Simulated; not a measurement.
Rows from a G0W0 calculation on CF (chair monolayer) (G0W0 on PBE, plane waves, PAW; PAW set soft_1; 6×6×1 mesh, 160 empty bands, screening to 55 eV, PAW set soft_1 files), in eV. Spin-orbit coupling is left out.

```tsv
row	k	band	start	Σx	Σc at the solution	Vxc
A	Γ	c2	-0.309	-10.287	-4.002	-16.899
B	Γ	v1	-7.707	-25.674	3.211	-21.142
C	Γ	c1	-4.509	-11.026	-3.423	-16.671
```

Work out each quasiparticle level and how far it moved.

The quasiparticle equation reads E = start + Σx + Σc(E) − Vxc.

```tsv
row	E (eV)	shift (eV)
A	2.301	+2.610
B	-9.029	−1.322
C	-2.287	+2.222
```

Limits: not at the basis limit; coarse mesh for a sheet.

Cost of the run (G0W0, PBE, CF, 4 atoms, k-mesh 6×6×1, cutoff 420 eV, 160 empty bands, screening cutoff 55 eV, contour deformation): 6.5 s of wall time on 8 threads of Arm Neoverse V1, shared host.

[Paths, hosts, dates, memory and timing lines, banners, echoed tables and standing remarks are left out of the program output.]

[Logs are printed without paths, hosts, clocks, repeated set-up lines and the standing remarks that a program may print on its own settings, such as how far it seeks lower states.]

[Runs of the session that timed out or met a known fault of the program may be left out.]

[Cells called generated may have been cut or substituted from an entry of the Crystallography Open Database or the Materials Project.]

[Hosts, paths, dates, database ids (printed as entryN), source tags and the programs' standing remarks are cut or masked in the printed files.]
